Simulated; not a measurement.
In doubt: one-shot GW on d or f shells is unsure, so the values of those runs are not to be relied on.

Two G0W0 runs on NiS2 (pentagonal sheet).

The cell holds 6 atoms: 2 Ni and 4 S. Cell: a = 5.219 Å, b = 5.330 Å, c = 25.500 Å, α = 90.0°, β = 90.0°, γ = 90.0°. Vacuum lies along c.

```
Ni S
1.0
     5.21946    0.00000    0.00000
     0.00000    5.32955    0.00000
     0.00000    0.00000   25.50000
Ni S
2 4
Cartesian
  0.0000 0.0000 12.7500
  2.6097 2.6648 12.7500
  0.6126 2.0018 12.1749
  4.6068 3.3278 13.3251
  1.9971 4.6666 12.1749
  3.2223 0.6630 13.3251
```

The structure was relaxed with PBE. The runs that relaxed it are not among those shown. PAW set soft_2, made with PBE.

The first (start PBE, 2×2×1 mesh, 392 empty bands, screening to 39 eV; 8 threads of Intel Xeon 6975P-C (Granite Rapids), shared host) gave, on its mesh: starting gap 0.80 eV, G0W0 gap 2.09 eV, mean of 1 + 4πα/V (set by the cell height) 2.88, 17 s.

**Question.** The second changes mesh from 2×2×1 to 4×4×1. What does it give?

It gave: starting gap 0.81 eV, G0W0 gap 2.15 eV, mean of 1 + 4πα/V (set by the cell height) 2.67, 1.8 min. The G0W0 gap moves by +0.06 eV, +0.02 eV from the start and +0.04 eV from the correction. Σc changes by −0.11 eV at the valence top and +0.51 eV at the conduction bottom, and Σx − Vxc between them by −0.57 eV.

Limits: not at the basis limit; coarse mesh for a sheet; no spin polarisation; d states lean on the start.

[Paths, hosts, dates, memory and timing lines, banners, echoed tables and standing remarks are left out of the program output.]

[Logs are printed without paths, hosts, clocks, repeated set-up lines and the standing remarks that a program may print on its own settings, such as how far it seeks lower states.]

[Runs of the session that timed out or met a known fault of the program may be left out.]

[Cells called generated may have been cut or substituted from an entry of the Crystallography Open Database or the Materials Project.]

[Hosts, paths, dates, database ids (printed as entryN), source tags and the programs' standing remarks are cut or masked in the printed files.]
